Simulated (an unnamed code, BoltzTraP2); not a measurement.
# Band extrema and thermoelectric coefficients of PtBr2 (invented, rutile type), part 2 of 4

Wanted: the gap, valleys, effective masses and constant-relaxation-time transport of PtBr2 (invented, rutile type).

unnamed code; DFT LDA, scalar-relativistic, plane waves, PAW.

So far. Step 2 (A first look on a coarse mesh): The cell starts stretched (-8.9 GPa), and the mesh shows no gap.

### Step 4. Relaxing the structure, k-mesh 6×6×10, smearing width 0.1 eV

Gaps and masses hang on the geometry, which is therefore relaxed at this level first.

File input.yaml:

```yaml
crystal:
  lattice:
    - [6.1060912763, 0.0, 0.0]
    - [0.0, 6.1060912763, 0.0]
    - [0.0, 0.0, 3.8228331916]
  atoms:
    - { symbol: Pt, position: [0.0, 0.0, 0.0] }
    - { symbol: Pt, position: [0.5, 0.5, 0.5] }
    - { symbol: Br, position: [0.3093997204, 0.3093997204, 0.0] }
    - { symbol: Br, position: [0.6906002796, 0.6906002796, 0.0] }
    - { symbol: Br, position: [0.8093997204, 0.1906002796, 0.5] }
    - { symbol: Br, position: [0.1906002796, 0.8093997204, 0.5] }
kpoints:
  mp_grid: { grid: [6, 6, 10] }
hamiltonian:
  xc: lda
scf:
  occupations: { method: gaussian, width: 0.1 }
output:
  forces: true
  stress: true
  eigenvalues: true
  write_density: true
  write_potential: true
  elf: true
  volumetric_format: npy
relax:
  adjacent_minimum: "off"
  f_tol: 0.005
  max_steps: 80
  cell: { stress_tol: 0.05 }
```

Started as:

```sh
$ dft run input.yaml --threads 4 --pin off --max-ram 9216MiB --backend cpu --events-out ev --progress --plain --runs-dir out
```

Numbers of over 12 decimals in the logs are rounded to 6 here.

Log:

```text
[...]
Crystal: 6 atoms, lattice volume = 142.532 Å³
Basis set: ecut = 420 eV, 2793 PW (Γ)
Bands: 39, of which v1, the nominal top of the filled ones, is band 32 counted from 1 (31 counted from 0)
Symmetry: 16 space group operations
[...]
k-points: 60 of 360
[...]
SCF iter   1: F=—  HF=-35265.859696 eV  |F-HF|=—  |Δ(HF+E_count)|=         —  Δρ=5.43e-3  dr2=2.06e-2  ethr=1.77e-3  ⟨swp⟩=7.9  Hψ=10706  notcnv=0  defer=10
[...]
SCF iter   7: F=-35265.859259 eV  HF=-35265.859259 eV  |F-HF|=3.35e-9  |Δ(HF+E_count)|=   1.02e-7  Δρ=1.71e-6  dr2=4.35e-9  ethr=1.56e-10  ⟨swp⟩=15.5  Hψ=19285  notcnv=0
SCF 1 converged in 7 iterations: F = -35265.859259 eV  dr2 = 4.35e-9
[...]
relax step   1: F+E_penalty+E_count = -35265.85925884 eV  Δ(F+E_penalty+E_count) = +0.000e0 eV  max|allowed force component| = 2.647e-2 eV/Å  Δτ_max = 0.0000 Å  P = +0.270 GPa  Ω = 142.532 Å³  (7 SCF iters, dr2 threshold 1.00e-7 eV, accepted)
Crystal: 6 atoms, lattice volume = 143.623 Å³
[...]
SCF iter   5: F=-35265.860357 eV  HF=-35265.860357 eV  |F-HF|=1.11e-8  |Δ(HF+E_count)|=   1.30e-7  Δρ=3.95e-6  dr2=1.58e-8  ethr=3.95e-10  ⟨swp⟩=11.7  Hψ=18342  notcnv=0
SCF 2 converged in 5 iterations: F = -35265.860357 eV  dr2 = 1.58e-8
relax step   2: F+E_penalty+E_count = -35265.86035695 eV  Δ(F+E_penalty+E_count) = -1.098e-3 eV  max|allowed force component| = 2.172e-2 eV/Å  Δτ_max = 0.0082 Å  P = -0.209 GPa  Ω = 143.623 Å³  energy of the carried Pulay correction = -2.385e-4 eV  (5 SCF iters, dr2 threshold 2.53e-7 eV, accepted)
Crystal: 6 atoms, lattice volume = 143.633 Å³
[...]
SCF iter   4: F=-35265.861142 eV  HF=-35265.861142 eV  |F-HF|=5.65e-8  |Δ(HF+E_count)|=   1.88e-7  Δρ=7.07e-6  dr2=7.41e-8  ethr=9.37e-10  ⟨swp⟩=12.5  Hψ=19574  notcnv=0
SCF 3 converged in 4 iterations: F = -35265.861142 eV  dr2 = 7.41e-8
relax step   3: F+E_penalty+E_count = -35265.86114201 eV  Δ(F+E_penalty+E_count) = -7.851e-4 eV  max|allowed force component| = 1.625e-2 eV/Å  Δτ_max = 0.0017 Å  P = -0.111 GPa  Ω = 143.633 Å³  energy of the carried Pulay correction = -2.407e-4 eV  (4 SCF iters, dr2 threshold 6.00e-7 eV, accepted)
[... from here on, the SCF cycles and remarks between the steps are left out ...]
relax step   4: F+E_penalty+E_count = -35265.86615785 eV  Δ(F+E_penalty+E_count) = -5.016e-3 eV  max|allowed force component| = 3.682e-3 eV/Å  Δτ_max = 0.0155 Å  P = +0.331 GPa  Ω = 144.549 Å³  energy of the carried Pulay correction = -4.394e-4 eV  (6 SCF iters, dr2 threshold 3.25e-7 eV, accepted)
relax step   5: F+E_penalty+E_count = -35265.88166752 eV  Δ(F+E_penalty+E_count) = -1.551e-2 eV  max|allowed force component| = 2.827e-2 eV/Å  Δτ_max = 0.0197 Å  P = +0.722 GPa  Ω = 146.128 Å³  energy of the carried Pulay correction = -7.793e-4 eV  (6 SCF iters, dr2 threshold 4.75e-7 eV, accepted)
relax step   6: F+E_penalty+E_count = -35265.94874946 eV  Δ(F+E_penalty+E_count) = -6.708e-2 eV  max|allowed force component| = 1.249e-1 eV/Å  Δτ_max = 0.0584 Å  P = +2.959 GPa  Ω = 150.116 Å³  energy of the carried Pulay correction = -1.621e-3 eV  (6 SCF iters, dr2 threshold 6.00e-7 eV, accepted)
relax step   7: F+E_penalty+E_count = -35266.01256076 eV  Δ(F+E_penalty+E_count) = -6.381e-2 eV  max|allowed force component| = 2.164e-2 eV/Å  Δτ_max = 0.0458 Å  P = +0.176 GPa  Ω = 162.309 Å³  energy of the carried Pulay correction = -4.058e-3 eV  (6 SCF iters, dr2 threshold 6.00e-7 eV, accepted)
relax step   8: F+E_penalty+E_count = -35266.01860481 eV  Δ(F+E_penalty+E_count) = -6.044e-3 eV  max|allowed force component| = 1.352e-2 eV/Å  Δτ_max = 0.0013 Å  P = +0.078 GPa  Ω = 161.836 Å³  energy of the carried Pulay correction = -3.967e-3 eV  (5 SCF iters, dr2 threshold 6.00e-7 eV, accepted)
relax step   9: F+E_penalty+E_count = -35266.01979459 eV  Δ(F+E_penalty+E_count) = -1.190e-3 eV  max|allowed force component| = 3.924e-3 eV/Å  Δτ_max = 0.0023 Å  P = +0.051 GPa  Ω = 161.454 Å³  energy of the carried Pulay correction = -3.894e-3 eV  (5 SCF iters, dr2 threshold 3.56e-7 eV, accepted)
relax step  10: F+E_penalty+E_count = -35266.01984260 eV  Δ(F+E_penalty+E_count) = -4.801e-5 eV  max|allowed force component| = 6.661e-4 eV/Å  Δτ_max = 0.0009 Å  P = +0.007 GPa  Ω = 161.780 Å³  energy of the carried Pulay correction = -3.957e-3 eV  (5 SCF iters, dr2 threshold 1.45e-8 eV, accepted)
relax step  11: F+E_penalty+E_count = -35266.03138410 eV  Δ(F+E_penalty+E_count) = -1.154e-2 eV  max|allowed force component| = 1.150e-3 eV/Å  Δτ_max = 0.0000 Å  P = +0.146 GPa  Ω = 161.780 Å³  stress off target by 2.10e-1 GPa  SCF on the basis re-selected at this cell (its energy is not comparable with the rows above)  (6 SCF iters)
relax step  12: F+E_penalty+E_count = -35266.03263766 eV  Δ(F+E_penalty+E_count) = -1.254e-3 eV  max|allowed force component| = 3.593e-3 eV/Å  Δτ_max = 0.0076 Å  P = +0.089 GPa  Ω = 163.286 Å³  energy of the carried Pulay correction = -2.975e-4 eV  (5 SCF iters, dr2 threshold 1.10e-7 eV, accepted)
relax step  13: F+E_penalty+E_count = -35266.03253448 eV  Δ(F+E_penalty+E_count) = +1.032e-4 eV  max|allowed force component| = 1.605e-2 eV/Å  Δτ_max = 0.0019 Å  P = -0.112 GPa  Ω = 164.102 Å³  energy of the carried Pulay correction = -4.754e-4 eV  (5 SCF iters, dr2 threshold 2.04e-8 eV, accepted)
relax step  14: F+E_penalty+E_count = -35266.03265384 eV  Δ(F+E_penalty+E_count) = -1.194e-4 eV  max|allowed force component| = 3.800e-4 eV/Å  Δτ_max = 0.0014 Å  P = -0.001 GPa  Ω = 164.050 Å³  energy of the carried Pulay correction = -4.610e-4 eV  (4 SCF iters, dr2 threshold 6.79e-8 eV, accepted)
[...]
SCF iter   1: F=—  HF=-35266.033075 eV  |F-HF|=—  |Δ(HF+E_count)|=         —  Δρ=3.77e-5  dr2=1.60e-7  ethr=5.38e-7  ⟨swp⟩=4.4  Hψ=17850  notcnv=0
eigensolver tolerance schedule: the retry pair's looser diagonalisation over-reported the residual by 2153.74 of it (diagonalisation noise at 0.60 of the residual, at the tolerance the schedule requests for it); recorded, not acted on — ethr = c·dr2/N_el stays at c = 1.0e-1
[...]
SCF iter   2: F=—  HF=-35266.033079 eV  |F-HF|=—  |Δ(HF+E_count)|=   3.62e-6  Δρ=1.91e-5  dr2=3.84e-8  ethr=2.50e-10  ⟨swp⟩=2.8  Hψ=4836  notcnv=0
[...]
SCF iter   6: F=-35266.033079 eV  HF=-35266.033079 eV  |F-HF|=2.18e-11  |Δ(HF+E_count)|=    0.00e0  Δρ=4.17e-8  dr2=5.88e-12  ethr=1.00e-12  ⟨swp⟩=6.0  Hψ=10614  notcnv=0
SCF 15 converged in 6 iterations: F = -35266.033079 eV  dr2 = 5.88e-12
relax step  15: F+E_penalty+E_count = -35266.03307933 eV  Δ(F+E_penalty+E_count) = -4.255e-4 eV  max|allowed force component| = 3.882e-4 eV/Å  Δτ_max = 0.0000 Å  P = -0.005 GPa  Ω = 164.050 Å³  stress off target by 5.98e-3 GPa  SCF on the basis re-selected at this cell (its energy is not comparable with the rows above)  (6 SCF iters)
[...]
SCF converged after 6 iterations
Free energy (F): -35266.033079 eV
[...]
Internal energy: -35266.033079 eV  (E = F + TS)
E sigma→0 (E₀):  -35266.033079 eV
Fermi energy:    6.606857 eV
[...]
--- Forces (eV/Å), atoms counted from 1 ---
  atom   1  Pt    -0.00000000    -0.00000000     0.00000000
  atom   2  Pt     0.00000000     0.00000000     0.00000000
  atom   3  Br     0.00038825     0.00038825     0.00000000
  atom   4  Br    -0.00038825    -0.00038825    -0.00000000
  atom   5  Br     0.00038825    -0.00038825     0.00000000
  atom   6  Br    -0.00038825     0.00038825    -0.00000000
  max |Σ_I F_I| component: 4.12e-18 eV/Å
--- Stress (GPa, compression-positive) ---
       -0.004342       0.000000      -0.000000
        0.000000      -0.004342      -0.000000
       -0.000000      -0.000000      -0.005984
  P = ⅓ Tr σ = -0.0049 GPa (-0.049 kbar)
--- Band table (eV; the first three rows and the last of 60) ---
  k-point 0: bands = [... 28 lower, 4.6980, 5.8098, 5.8830, 5.9013, 7.9546, 7.9546, 9.3677, 11.5460, ... 3 higher]
  k-point 1: bands = [... 28 lower, 4.9349, 5.7499, 5.7694, 6.0020, 7.5844, 7.5844, 9.6956, 12.0040, ... 3 higher]
  k-point 2: bands = [... 28 lower, 5.3238, 5.3942, 5.5692, 6.0150, 7.1110, 7.1110, 10.3898, 11.4639, ... 3 higher]
  k-point 59: bands = [... 28 lower, 5.4369, 5.4369, 5.7745, 5.7745, 7.4441, 7.4441, 9.8184, 9.8184, ... 3 higher]
--- Relaxed structure (13 steps of the walk, 13 accepted, 2 SCFs on fresh bases) ---
[...]
cell:  # Å, volume = 164.0496 Å³
    - [6.757670, 0, 0.0]
    - [0, 6.757670, 0.0]
    - [0.0, 0.0, 3.592372]
  atoms:
    - { symbol: Pt, position: [-1.7164206243317054e-19, -5.445196463397132e-19, 0.0] }
    - { symbol: Pt, position: [0.500000, 0.500000, 0.5] }
    - { symbol: Br, position: [0.328459, 0.328459, 0.0] }
    - { symbol: Br, position: [0.671541, 0.671541, 0.0] }
    - { symbol: Br, position: [0.828459, 0.171541, 0.5] }
    - { symbol: Br, position: [0.171541, 0.828459, 0.5] }
```

The job ended after 54 s (4 threads of Intel Xeon Platinum 8488C (Sapphire Rapids), shared host; peak memory 0.71 GiB).

Relaxation path:

| step | energy less that of the first step (eV) | largest force component (eV/Å) | pressure (GPa) | volume (Å³) |
| --- | --- | --- | --- | --- |
| 1 | 0.0000 | 0.0265 | 0.27 | 142.53 |
| 2 | -0.0011 | 0.0217 | -0.21 | 143.62 |
| 3 | -0.0019 | 0.0163 | -0.11 | 143.63 |
| 4 | -0.0069 | 0.0037 | 0.33 | 144.55 |
| 5 | -0.0224 | 0.0283 | 0.72 | 146.13 |
| 6 | -0.0895 | 0.1249 | 2.96 | 150.12 |
| 7 | -0.1533 | 0.0216 | 0.18 | 162.31 |
| 8 | -0.1593 | 0.0135 | 0.08 | 161.84 |
| 9 | -0.1605 | 0.0039 | 0.05 | 161.45 |
| 10 | -0.1606 | 0.0007 | 0.01 | 161.78 |
| 11* | -0.1721 | 0.0011 | 0.15 | 161.78 |
| 12 | -0.1734 | 0.0036 | 0.09 | 163.29 |
| 13 | -0.1733 | 0.0160 | -0.11 | 164.10 |
| 14 | -0.1734 | 0.0004 | 0.00 | 164.05 |
| 15* | -0.1738 | 0.0004 | 0.00 | 164.05 |

Relaxation steps marked * repeat the geometry before them on a plane-wave basis chosen anew for their cell, so energy and pressure can jump there.

The run keeps the 16 symmetry operations that it works with, so distortions that break them were not tested.

| conventional cell, symmetrised | before | after | change |
| --- | --- | --- | --- |
| a (Å) | 6.106 | 6.758 | +10.7 % |
| b (Å) | 6.106 | 6.758 | +10.7 % |
| c (Å) | 3.823 | 3.592 | -6.0 % |
| volume (Å³/atom) | 23.76 | 27.34 | +15.1 % |

The atoms that moved most (Å, as changes of fractional coordinates times the final cell):

| atom | dx | dy | dz | length |
| --- | --- | --- | --- | --- |
| Br3 | 0.129 | 0.129 | 0.000 | 0.182 |
| Br4 | -0.129 | -0.129 | 0.000 | 0.182 |
| Br6 | -0.129 | 0.129 | 0.000 | 0.182 |
| Br5 | 0.129 | -0.129 | 0.000 | 0.182 |

This step gave:

```
free energy                         : -35266.0331 eV
pressure                            : -0.004889 GPa
energy per atom                     : -5877.6722 eV
volume per atom                     : 27.34 Å³
VBM k                               : 0, 0.3333, 0
CBM k                               : 0, 0, 0.3
gap on the ground-state mesh        : 0.9619 eV
direct gap on the ground-state mesh : 1.096 eV
```

Electrostatic potential energy in the ab plane at fractional z = 0.000, with atoms of Pt and Br within 0.2 Å of it. With pseudopotentials it is smooth inside the atoms' cores, unlike the true potential.

Values in eV, 10 rows by 16 columns, each cell a mean:
```
-58 -38  -3   8  11  12  12  12  12  12  11  11  10   6 -18 -51
 -2   3   8  10  11  11  12  12  11   8   3   2   7   9   7   1
 11  11  11  11  11  11  11  10   4 -25 -55 -55 -24   4  10  11
 12  12  11  11  11  11  11   9   2 -37 -66 -65 -33   3  10  12
 12  12  12  11   9   8   8   9   7   0 -11 -10   3  10  12  12
 12  12  10   3 -19 -33 -20   1   8   9  10  10  11  12  12  12
 12  11   8 -15 -61 -70 -62 -14   7  11  11  11  11  11  11  12
 10  10   9   0 -27 -41 -26   1  10  11  11  11  10  10  10  10
-16  -4   7   9   8   8   9  11  12  12  11  11  10   8   1 -12
-66 -47  -6   9  11  12  12  12  12  12  12  11  10   3 -28 -63
```
Columns run along a (6.8 Å; values clipped at the 3rd and 97th percentile), rows up along b (6.8 Å). Atoms in or near the plane, at fractional coordinates: Pt at (0.00, 0.00), Br at (0.33, 0.33), Br at (0.67, 0.67).

ELF in the ab plane at fractional z = 0.000, with atoms of Pt and Br within 0.2 Å of it. It is the smooth field of the valence electrons, not physical close to the nuclei.

Ten even steps from '0' (0.00) to '9' (0.92), each cell a mean:
```
7753200000000012466
6642100000344211346
4321000003788741234
2211000015999985112
1100000016997688411
0000000016860069720
0000000014850079840
0000000002675699840
0002443211368899730
0037887631124665300
0169997763101111000
0179951376200000000
0159920177300000000
0037942598400000000
2114899998400000012
3321479997200001123
5432135763000001245
7643101110000012367
7753200000000012467
```
Columns run along a (6.8 Å), rows up along b (6.8 Å). Atoms in or near the plane, at fractional coordinates: Pt at (0.00, 0.00), Br at (0.33, 0.33), Br at (0.67, 0.67).

Valence density in the ab plane at fractional z = 0.000, with atoms of Pt and Br within 0.2 Å of it. It is the smooth field of the valence electrons, not physical close to the nuclei.

Ten steps, logarithmic in the rise over the least value, from '_' (0 e/Å³) to '@' (11 e/Å³), each cell a mean:
```
@@%%**--..__________________..::==##@@
%%##==::..______________........--++##
++==::....__________..::::::::..::--==
::::....__________..::--====--::....::
..________________..--++++++==--::....
________________..::==++----++==::..__
________________..::====----++==::..__
________________..::--====++++--::____
________............::--====--::..____
______..::------::::..::::::....______
____..::--======--::........__________
____..--==++======--..________________
____..--++==::====--..________________
____..--======++==--..________________
......::--==++==--::..__________......
----::..::------::..__________....::--
**++--::..........____________..::==**
@@%%++--..____________________::==##%%
@@@@**--..__________________..::++%%@@
```
Columns run along a (6.8 Å), rows up along b (6.8 Å). Atoms in or near the plane, at fractional coordinates: Pt at (0.00, 0.00), Br at (0.33, 0.33), Br at (0.67, 0.67).

### Step 5. Relaxing the structure, k-mesh 4×4×8, smearing width 0.02 eV

This relaxation starts from the cell in which the run before ended, with a plane-wave basis chosen for that cell.

File input.yaml:

```yaml
crystal:
  lattice:
    - [6.7576699589, 0.0, 0.0]
    - [0.0, 6.7576699589, 0.0]
    - [0.0, 0.0, 3.5923716618]
  atoms:
    - { symbol: Pt, position: [0.0, 0.0, 0.0] }
    - { symbol: Pt, position: [0.5, 0.5, 0.5] }
    - { symbol: Br, position: [0.3284587722, 0.3284587722, 0.0] }
    - { symbol: Br, position: [0.6715412278, 0.6715412278, 0.0] }
    - { symbol: Br, position: [0.8284587722, 0.1715412278, 0.5] }
    - { symbol: Br, position: [0.1715412278, 0.8284587722, 0.5] }
kpoints:
  mp_grid: { grid: [4, 4, 8] }
hamiltonian:
  xc: lda
scf:
  occupations: { method: gaussian, width: 0.02 }
output:
  forces: true
  stress: true
  eigenvalues: true
relax:
  adjacent_minimum: "off"
  f_tol: 0.005
  max_steps: 80
  cell: { stress_tol: 0.05 }
```

Log:

```text
[...]
Crystal: 6 atoms, lattice volume = 164.050 Å³
Basis set: ecut = 420 eV, 3157 PW (Γ)
Bands: 39, of which v1, the nominal top of the filled ones, is band 32 counted from 1 (31 counted from 0)
Symmetry: 16 space group operations
[...]
k-points: 30 of 128
[...]
cell:  # Å, volume = 164.0496 Å³
    - [6.7576699589, 0.0, 0.0]
    - [0.0, 6.7576699589, 0.0]
    - [0.0, 0.0, 3.5923716618]
  atoms:
    - { symbol: Pt, position: [0.0, 0.0, 0.0] }
    - { symbol: Pt, position: [0.5, 0.5, 0.5] }
    - { symbol: Br, position: [0.3284587722, 0.3284587722, 0.0] }
    - { symbol: Br, position: [0.6715412278, 0.6715412278, 0.0] }
    - { symbol: Br, position: [0.8284587722, 0.1715412278, 0.5] }
    - { symbol: Br, position: [0.1715412278, 0.8284587722, 0.5] }
[key lines of the parts left out:]
SCF converged after 5 iterations
Free energy (F): -35266.032793 eV
Fermi energy:    6.573408 eV
P = ⅓ Tr σ = -0.0047 GPa (-0.047 kbar)
```

Run time: 4.1 s. Hardware: 4 threads; peak memory 0.61 GiB.

Little changed from the start: no atom moved by 0.005 Å and no cell edge by 0.1 %.

Numbers from this step:

```yaml
free_energy: -35266.0328 eV
pressure: -0.004737 GPa
energy_per_atom: -5877.6721 eV
vbm_k: 0, 0.25, 0
cbm_k: 0, 0, 0.25
gap_on_the_ground_state_mesh: 0.9418 eV
direct_gap_on_the_ground_state_mesh: 1.143 eV
```

For the gap on the ground-state mesh, step 4 gave 0.962 eV; this run, with k-mesh 4×4×8 and smearing width 0.02 eV, gives 0.942 eV.

### Step 6. Tighter thresholds

The runs that follow take small differences, which need a base closer to rest than an ordinary relaxation gives.

Changes to input.yaml since step 5:

```diff
@@ -17,3 +17,3 @@
 scf:
-  occupations: { method: gaussian, width: 0.02 }
+  occupations: { method: fixed }
 output:
@@ -24,4 +24,4 @@
   adjacent_minimum: "off"
-  f_tol: 0.005
-  max_steps: 80
-  cell: { stress_tol: 0.05 }
+  f_tol: 0.001
+  max_steps: 60
+  cell: { stress_tol: 0.01 }
```

Log:

```text
[...]
Crystal: 6 atoms, lattice volume = 164.050 Å³
Basis set: ecut = 420 eV, 3157 PW (Γ)
Bands: 39, of which v1, the nominal top of the filled ones, is band 32 counted from 1 (31 counted from 0)
Symmetry: 16 space group operations
[...]
k-points: 30 of 128
[...]
cell:  # Å, volume = 164.1118 Å³
    - [6.759102, 0, 0.0]
    - [0.0, 6.759102, 0.0]
    - [0.0, 0.0, 3.592210]
  atoms:
    - { symbol: Pt, position: [0, 0, 0.0] }
    - { symbol: Pt, position: [0.500000, 0.500000, 0.500000] }
    - { symbol: Br, position: [0.328514, 0.328514, 0.0] }
    - { symbol: Br, position: [0.671486, 0.671486, 0.0] }
    - { symbol: Br, position: [0.828514, 0.171486, 0.500000] }
    - { symbol: Br, position: [0.171486, 0.828514, 0.500000] }
[key lines of the parts left out:]
SCF converged after 6 iterations
Free energy (F): -35266.032792 eV
Fermi energy:    6.095450 eV
P = ⅓ Tr σ = -0.0004 GPa (-0.004 kbar)
```

It took 6.4 s on 4 threads; peak memory 0.58 GiB.

Little changed from the start: no atom moved by 0.005 Å and no cell edge by 0.1 %.

This step gave:

```yaml
pressure: -3.54e-4 GPa
volume_per_atom: 27.35 Å³
gap_on_the_ground_state_mesh: 0.9450 eV
direct_gap_on_the_ground_state_mesh: 1.146 eV
```

(Continued in part 3 of 4.)

[Launcher and loader lines and one remark on files are left out of these logs.]

[Logs are printed without paths, hosts, clocks, repeated set-up lines and the standing remarks that a program may print on its own settings, such as how far it seeks lower states.]

[Hosts, paths, dates, database ids (printed as entryN), source tags and the programs' standing remarks are cut or masked in the printed files.]
